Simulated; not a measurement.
# Al(110) / 1 × (1 Ag(110), 1 Al(110)) / Al(110): do interface resistances add?

Aim: resistance against the number of bilayers, first Al(110) / 1 × (1 Ag(110), 1 Al(110)) / Al(110).

Calculated with an electronic-structure code; plane-wave DFT, PBE, PAW files; ballistic transport by layer matching (Landauer), zero bias.

Most raw output is cut from this account.

## Step 1: The structure

The cell holds 13 atoms: 12 Al and 1 Ag. Its edges and angles: a = 2.862 Å, b = 4.048 Å, c = 18.810 Å, α = 83.8°, β = 85.6°, γ = 90.0°. It derives from Al and Ag. Regions: lead, 12 atoms (12 Al); films, 1 atom (1 Ag). The structure is stacked along c, and the current runs across the ab planes.

Coordinates:

```cif
data_structure
_symmetry_space_group_name_H-M 'P 1'
_symmetry_Int_Tables_number 1
_cell_length_a 2.8623
_cell_length_b 4.0480
_cell_length_c 18.8102
_cell_angle_alpha 83.823
_cell_angle_beta 85.636
_cell_angle_gamma 90.000
_cell_volume 216.05
loop_
_atom_site_label
_atom_site_type_symbol
_atom_site_fract_x
_atom_site_fract_y
_atom_site_fract_z
_atom_site_occupancy
Al1 Al 0.98081 0.98081 0.03838 1
Al2 Al 0.44243 0.44243 0.11513 1
Al3 Al 0.90406 0.90406 0.19189 1
Al4 Al 0.36568 0.36568 0.26864 1
Al5 Al 0.82730 0.82730 0.34539 1
Al6 Al 0.28893 0.28893 0.42215 1
Ag7 Ag 0.75000 0.75000 0.50000 1
Al8 Al 0.21107 0.21107 0.57785 1
Al9 Al 0.67270 0.67270 0.65461 1
Al10 Al 0.13432 0.13432 0.73136 1
Al11 Al 0.59594 0.59594 0.80811 1
Al12 Al 0.05757 0.05757 0.88487 1
Al13 Al 0.51919 0.51919 0.96162 1
```

## Step 2: With 1 film

The film is laid into the lead at the lead's in-plane lattice, and the cell closes on the lead's own image. The mesh across the current, 26×18, is finer than the density's, because channels open and close sharply across the zone. Energies from -1 to 1 eV in steps of 0.036 eV cover the slope of the Fermi function at 300 K, so the program can form a conductance.

File input.yaml:

```yaml
crystal:
  lattice:
    - [2.862347037, 0.0, 0.0]
    - [0.0, 4.04797, 0.0]
    - [1.4311735185, 2.023985, 18.6461889395]
  atoms:
    - { symbol: Al, position: [0.9808114473, 0.9808114473, 0.0383771055] }
    - { symbol: Al, position: [0.4424343418, 0.4424343418, 0.1151313164] }
    - { symbol: Al, position: [0.9040572364, 0.9040572364, 0.1918855273] }
    - { symbol: Al, position: [0.3656801309, 0.3656801309, 0.2686397382] }
    - { symbol: Al, position: [0.8273030255, 0.8273030255, 0.3453939491] }
    - { symbol: Al, position: [0.28892592, 0.28892592, 0.42214816] }
    - { symbol: Ag, position: [0.75, 0.75, 0.5] }
    - { symbol: Al, position: [0.21107408, 0.21107408, 0.57785184] }
    - { symbol: Al, position: [0.6726969745, 0.6726969745, 0.6546060509] }
    - { symbol: Al, position: [0.1343198691, 0.1343198691, 0.7313602618] }
    - { symbol: Al, position: [0.5959427636, 0.5959427636, 0.8081144727] }
    - { symbol: Al, position: [0.0575656582, 0.0575656582, 0.8848686836] }
    - { symbol: Al, position: [0.5191885527, 0.5191885527, 0.9616228945] }
kpoints:
  mp_grid: { grid: [13, 9, 2] }
hamiltonian:
  xc: pbe
scf:
  occupations: { method: fermi_dirac, width: 0.1 }
output:
  transmission: { leads: [[0, 1]], kmesh: [26, 18], e_range: [-1.0, 1.0], de: 0.036 }
  write_potential: true
  write_density: true
  volumetric_format: npy
  elf: true
```

The run is started by

```console
dft run input.yaml --threads 4 --pin off --max-ram 8192MiB --backend cpu --events-out ev --progress --plain --runs-dir out
```

Run time: 7.4 min. Hardware: 4 threads of Arm Neoverse V2, shared host; peak memory 1 GiB; 28 min of CPU time.

Numbers from this step:

```
free energy                                                                : -14040.6142 eV
energy at zero smearing                                                    : -14040.5305 eV
Fermi energy                                                               : 8.724 eV
cell area                                                                  : 11.59 Å²
step of the lead's potential                                               : 16 meV
ballistic conductance of the lead                                          : 1.45e15 S/m²
estimated errors of the lead's conductance                                 : 0, 7, 0.2 % (band edges, k-mesh, distance from neutral)
lead conductance per cell                                                  : 2.171 G₀
conductance of the junction                                                : 9.31e14 S/m²
junction conductance per cell                                              : 1.392 G₀
estimated errors of the junction's conductance                             : 0, 0, 4.6, 2.7, 0.4 % (energy step, band edges, k-mesh, leads' steps, distance from neutral)
area resistance that the stack adds (contact term taken off, spin by spin) : 0.3856 fΩ m²
```

Per spin. The transmission, zone mean by energy, zero at the Fermi level:

| energy (eV) | transmission, zone mean |
| --- | --- |
| -1.000 | 1.26 |
| -0.892 | 1.26 |
| -0.820 | 1.27 |
| -0.712 | 1.28 |
| -0.640 | 1.29 |
| -0.532 | 1.32 |
| -0.424 | 1.32 |
| -0.352 | 1.32 |
| -0.244 | 1.33 |
| -0.136 | 1.34 |
| -0.064 | 1.36 |
| 0.008 | 1.39 |
| 0.044 | 1.41 |
| 0.116 | 1.42 |
| 0.224 | 1.45 |
| 0.332 | 1.49 |
| 0.404 | 1.49 |
| 0.512 | 1.50 |
| 0.620 | 1.51 |
| 0.692 | 1.53 |
| 0.800 | 1.57 |
| 0.872 | 1.59 |
| 0.980 | 1.60 |

Per spin. Table of open channels, zone mean, lead by energy, zero at the Fermi level:

energy (eV), open channels, zone mean, lead and a bar from the least value:
```
   -1.000       2.05 #
   -0.928       2.08 ###
   -0.856       2.11 #####
   -0.784       2.10 ####
   -0.712       2.11 #####
   -0.676       2.11 #####
   -0.604       2.09 ###
   -0.532       2.07 ##
   -0.460       2.08 ##
   -0.388       2.05 
   -0.316       2.06 #
   -0.244       2.06 #
   -0.172       2.04 
   -0.100       2.07 ##
   -0.028       2.19 ##########
    0.008       2.19 ##########
    0.080       2.18 #########
    0.152       2.25 ##############
    0.224       2.33 ####################
    0.296       2.37 ######################
    0.368       2.38 #######################
    0.440       2.36 ######################
    0.512       2.32 ###################
    0.584       2.31 ##################
    0.656       2.31 ##################
    0.692       2.36 ######################
    0.764       2.40 #########################
    0.836       2.44 ############################
    0.908       2.48 ##############################
    0.980       2.46 #############################
```

Transmission over k1 and k2. At 0.0080 eV from the Fermi level.

Values, 12 rows by 16 columns, each cell a mean:
```
0.19 0.52 1.02 1.33 1.87 1.84 1.79 1.76 1.75 1.77 1.81 1.86 1.80 1.06 0.89 0.46
0.70 1.28 1.18 1.08 1.71 1.88 1.83 1.80 1.79 1.81 1.85 1.90 1.44 0.99 1.26 1.47
1.18 1.59 1.50 0.95 1.54 1.93 1.90 1.87 1.87 1.88 1.91 1.89 1.21 1.10 1.66 1.28
1.27 1.22 1.52 0.91 1.03 1.90 1.92 1.91 1.91 1.92 1.91 1.63 0.87 1.16 1.46 1.14
1.18 1.15 1.13 0.88 0.67 1.59 1.52 1.74 1.89 1.60 1.49 1.36 0.57 1.12 1.10 1.18
1.12 1.14 1.15 0.87 0.71 1.50 1.46 1.70 1.85 1.55 1.42 1.34 0.55 1.10 1.16 1.13
1.16 1.16 1.10 0.83 0.64 1.42 1.17 1.56 1.85 1.29 1.16 1.32 0.54 1.05 1.12 1.16
1.29 1.10 1.38 0.92 0.81 1.84 1.90 1.92 1.92 1.91 1.88 1.50 0.71 1.18 1.27 1.15
1.17 1.55 1.54 0.92 1.45 1.93 1.91 1.89 1.88 1.89 1.92 1.84 1.15 1.12 1.65 1.21
0.91 1.41 1.33 0.99 1.63 1.90 1.86 1.83 1.82 1.84 1.87 1.91 1.28 1.02 1.47 1.46
0.38 0.88 1.02 1.28 1.87 1.85 1.80 1.76 1.76 1.77 1.81 1.87 1.78 1.04 0.97 0.92
0.00 0.06 0.34 1.58 1.87 1.82 1.78 1.74 1.73 1.75 1.79 1.85 1.86 1.00 0.27 0.00
```
Columns: k1 (b1) from -0.5 to 0.462; rows upwards: k2 (b2) from -0.5 to 0.444.

Open channels over k1 and k2. At 0.0080 eV from the Fermi level.

Ten even steps from '0' (0.00) to '9' (4.00):
```
20055975555555555555795500
09955275555555555555725599
99792225555555555555222979
95977227555555555557227795
99977227555555555557227799
99277722555555555552277729
57727722555777775552277277
55772725722277722275272775
55577755777777777775577755
55772725722277722275272775
57727722555777775552277277
99277722555555555552277729
99977227555555555557227799
95977227555555555557227795
99792225555555555555222979
09955275555555555555725599
20055975555555555555795500
00000955555555555555590000
```
Columns: k1 (b1) from -0.5 to 0.462; rows upwards: k2 (b2) from -0.5 to 0.444.

ELF in the ca plane at fractional y = 0.058, with atoms of Al within 0.2 Å of it. It is the smooth field of the valence electrons, not physical close to the nuclei.

Ten even steps from '0' (0.05) to '9' (0.63), each cell a mean:
```
40069995259999889986432479987687568776103889
74488897479999879985322368975569986457767767
89986689999889999986422368975468985336997545
79975468998778999998533579986569985336997434
79975468987678999988755787897787787557887535
88886578998778999977877873599983148777336766
52388789999888999988866872499980018995003888
30069997479989999998644687799882028994121999
```
Columns run along c (18.8 Å), rows up along a (2.9 Å). Atoms in or near the plane, at fractional coordinates: Al at (0.88, 0.06).

Electrostatic potential energy in the ca plane at fractional y = 0.058, with atoms of Al within 0.2 Å of it. With pseudopotentials it is smooth inside the atoms' cores, unlike the true potential.

Ten even steps from '0' (-9 eV) to '9' (10 eV), each cell a mean:
```
02217960005997546899989986689972016982120586
30038972016997546899988999999997668996214898
75579986457998667899988999999999899999778999
98899998888888888877899876789997789999889999
88899999999888999755799842369973248997557999
53479998889888999744699720048840105883003798
10048985468988888755799720048831413871340587
03217961026998768877899841258840203870461485
```
Columns run along c (18.8 Å; values clipped at the 3rd and 97th percentile), rows up along a (2.9 Å). Atoms in or near the plane, at fractional coordinates: Al at (0.88, 0.06).

Valence density in the ca plane at fractional y = 0.058, with atoms of Al within 0.2 Å of it. It is the smooth field of the valence electrons, not physical close to the nuclei.

Values in e/Å³, 5 rows by 16 columns, each cell a mean:
```
0.13 0.19 0.19 0.18 0.20 0.20 0.19 0.22 0.20 0.20 0.16 0.19 0.18 0.17 0.15 0.19
0.20 0.18 0.19 0.21 0.19 0.21 0.19 0.22 0.21 0.18 0.14 0.19 0.15 0.15 0.19 0.14
0.19 0.15 0.17 0.19 0.18 0.20 0.20 0.20 0.19 0.20 0.17 0.20 0.17 0.16 0.19 0.13
0.20 0.17 0.18 0.19 0.18 0.19 0.19 0.19 0.18 0.17 0.20 0.15 0.18 0.18 0.16 0.17
0.12 0.19 0.20 0.20 0.19 0.21 0.20 0.20 0.19 0.19 0.20 0.13 0.18 0.17 0.11 0.20
```
Columns run along c (18.8 Å), rows up along a (2.9 Å). Atoms in or near the plane, at fractional coordinates: Al at (0.88, 0.06).

The lead's potential steps by 16 meV from period to period, small in itself. The program estimates the junction's conductance to 4.6 % from the k-mesh, 0.4 % from the leads' distance from neutral and 2.7 % from their steps.

By hand: 1/G − 1/G_lead = 1/0.9309 − 1/1.452 = 0.386 fΩ m² with G in 10¹⁵ S/m².

## Step 3: With 2 films, bilayers 2

The stack now holds 2 films; the k-mesh follows the cell, and the energies span -0.27 to 0.27 eV.

System of this step: Al(110) / 2 × (1 Ag(110), 1 Al(110)) / Al(110). The cell holds 15 atoms: 13 Al and 2 Ag. Its edges and angles: a = 2.862 Å, b = 4.048 Å, c = 21.692 Å, α = 84.6°, β = 86.2°, γ = 90.0°. It derives from Al and Ag. Regions: lead, 12 atoms (12 Al); films, 3 atoms (2 Ag and 1 Al). The structure is stacked along c, and the current runs across the ab planes.

File input.yaml:

```yaml
crystal:
  lattice:
    - [2.862347037, 0.0, 0.0]
    - [0.0, 4.04797, 0.0]
    - [1.4311735185, 2.023985, 21.5494691754]
  atoms:
    - { symbol: Al, position: [0.98339665, 0.98339665, 0.0332067001] }
    - { symbol: Al, position: [0.4501899499, 0.4501899499, 0.0996201002] }
    - { symbol: Al, position: [0.9169832499, 0.9169832499, 0.1660335003] }
    - { symbol: Al, position: [0.3837765498, 0.3837765498, 0.2324469004] }
    - { symbol: Al, position: [0.8505698498, 0.8505698498, 0.2988603005] }
    - { symbol: Al, position: [0.3173631497, 0.3173631497, 0.3652737006] }
    - { symbol: Ag, position: [0.7836815748, 0.7836815748, 0.4326368503] }
    - { symbol: Al, position: [0.25, 0.25, 0.5] }
    - { symbol: Ag, position: [0.7163184252, 0.7163184252, 0.5673631497] }
    - { symbol: Al, position: [0.1826368503, 0.1826368503, 0.6347262994] }
    - { symbol: Al, position: [0.6494301502, 0.6494301502, 0.7011396995] }
    - { symbol: Al, position: [0.1162234502, 0.1162234502, 0.7675530996] }
    - { symbol: Al, position: [0.5830167501, 0.5830167501, 0.8339664997] }
    - { symbol: Al, position: [0.0498100501, 0.0498100501, 0.9003798998] }
    - { symbol: Al, position: [0.51660335, 0.51660335, 0.9667932999] }
kpoints:
  mp_grid: { grid: [13, 9, 2] }
hamiltonian:
  xc: pbe
scf:
  occupations: { method: fermi_dirac, width: 0.1 }
output:
  transmission:
    leads: [[0, 1]]
    kmesh: [26, 18]
    e_range: [-0.27, 0.27]
    de: 0.036
  write_potential: true
  write_density: true
  volumetric_format: npy
```

Elapsed: 3.7 min, on 4 threads; peak memory 1.3 GiB; 14 min of CPU time.

Numbers from this step:

| Property | Result |
| --- | --- |
| free energy | -22168.7198 eV |
| energy at zero smearing | -22168.6264 eV |
| Fermi energy | 9.326 eV |
| step of the lead's potential | 20.1 meV |
| conductance of the junction | 7.72e14 S/m² |
| junction conductance per cell | 1.154 G₀ |
| estimated errors of the junction's conductance | 0.2, 0.1, 4.9, 5.1, 0.7 % (energy step, band edges, k-mesh, leads' steps, distance from neutral) |
| area resistance that the stack adds (contact term taken off, spin by spin) | 0.6067 fΩ m² |

Per spin. Table of transmission, zone mean by energy, zero at the Fermi level:

```csv
energy (eV),"transmission, zone mean"
-0.270,1.10
-0.234,1.11
-0.198,1.12
-0.162,1.12
-0.126,1.11
-0.090,1.12
-0.054,1.14
-0.018,1.15
0.018,1.16
0.054,1.17
0.090,1.18
0.126,1.19
0.162,1.21
0.198,1.21
0.234,1.22
0.270,1.23
```

The conductance of the junction is 7.7e14 S/m², 17 % under the 9.3e14 S/m² of the last finished run.

## Step 4: With 4 films, k-mesh 13×9×1, bilayers 4

The stack now holds 4 films; the k-mesh follows the cell, and the energies span -0.27 to 0.27 eV.

System of this step: Al(110) / 4 × (1 Ag(110), 1 Al(110)) / Al(110). The cell holds 19 atoms: 15 Al and 4 Ag. Its edges and angles: a = 2.862 Å, b = 4.048 Å, c = 27.468 Å, α = 85.8°, β = 87.0°, γ = 90.0°. It derives from Al and Ag. Regions: lead, 12 atoms (12 Al); films, 7 atoms (4 Ag and 3 Al). The structure is stacked along c, and the current runs across the ab planes.

File input.yaml:

```yaml
crystal:
  lattice:
    - [2.862347037, 0.0, 0.0]
    - [0.0, 4.04797, 0.0]
    - [1.4311735185, 2.023985, 27.356029647]
  atoms:
    - { symbol: Al, position: [0.9869208586, 0.9869208586, 0.0261582828] }
    - { symbol: Al, position: [0.4607625758, 0.4607625758, 0.0784748483] }
    - { symbol: Al, position: [0.934604293, 0.934604293, 0.1307914139] }
    - { symbol: Al, position: [0.4084460103, 0.4084460103, 0.1831079795] }
    - { symbol: Al, position: [0.8822877275, 0.8822877275, 0.235424545] }
    - { symbol: Al, position: [0.3561294447, 0.3561294447, 0.2877411106] }
    - { symbol: Ag, position: [0.8295970835, 0.8295970835, 0.3408058329] }
    - { symbol: Al, position: [0.3030647224, 0.3030647224, 0.3938705553] }
    - { symbol: Ag, position: [0.7765323612, 0.7765323612, 0.4469352776] }
    - { symbol: Al, position: [0.25, 0.25, 0.5] }
    - { symbol: Ag, position: [0.7234676388, 0.7234676388, 0.5530647224] }
    - { symbol: Al, position: [0.1969352776, 0.1969352776, 0.6061294447] }
    - { symbol: Ag, position: [0.6704029165, 0.6704029165, 0.6591941671] }
    - { symbol: Al, position: [0.1438705553, 0.1438705553, 0.7122588894] }
    - { symbol: Al, position: [0.6177122725, 0.6177122725, 0.764575455] }
    - { symbol: Al, position: [0.0915539897, 0.0915539897, 0.8168920205] }
    - { symbol: Al, position: [0.565395707, 0.565395707, 0.8692085861] }
    - { symbol: Al, position: [0.0392374242, 0.0392374242, 0.9215251517] }
    - { symbol: Al, position: [0.5130791414, 0.5130791414, 0.9738417172] }
kpoints:
  mp_grid: { grid: [13, 9, 1] }
hamiltonian:
  xc: pbe
scf:
  occupations: { method: fermi_dirac, width: 0.1 }
output:
  transmission:
    leads: [[0, 1]]
    kmesh: [26, 18]
    e_range: [-0.27, 0.27]
    de: 0.036
  write_potential: true
  write_density: true
  volumetric_format: npy
```

Elapsed: 4.7 min, on 4 threads; peak memory 1.4 GiB.

This step gave:

```
free energy                                                                : -38424.8440 eV
energy at zero smearing                                                    : -38424.7237 eV
Fermi energy                                                               : 10.14 eV
step of the lead's potential                                               : 19.8 meV
estimated errors of the lead's conductance                                 : 0, 7, 0.5 % (band edges, k-mesh, distance from neutral)
lead conductance per cell                                                  : 2.165 G₀
conductance of the junction                                                : 6.48e14 S/m²
junction conductance per cell                                              : 0.9692 G₀
estimated errors of the junction's conductance                             : 0.1, 0.2, 7.7, 7, 1.9 % (energy step, band edges, k-mesh, leads' steps, distance from neutral)
area resistance that the stack adds (contact term taken off, spin by spin) : 0.8522 fΩ m²
```

Per spin. The transmission, zone mean by energy, zero at the Fermi level:

```
energy (eV)  transmission, zone mean
     -0.270                    0.907
     -0.234                    0.907
     -0.198                    0.913
     -0.162                    0.926
     -0.126                    0.916
     -0.090                    0.923
     -0.054                    0.930
     -0.018                    0.965
      0.018                    0.973
      0.054                    0.998
      0.090                     1.01
      0.126                     1.03
      0.162                     1.04
      0.198                     1.02
      0.234                     1.05
      0.270                     1.07
```

The conductance of the junction is 6.5e14 S/m², 16 % under the 7.7e14 S/m² of the last finished run.

(Part 1 of 2 ends here.)

[Logs are printed without paths, hosts, clocks, repeated set-up lines and the standing remarks that a program may print on its own settings, such as how far it seeks lower states.]

[Hosts, paths, dates, database ids (printed as entryN), source tags and the programs' standing remarks are cut or masked in the printed files.]
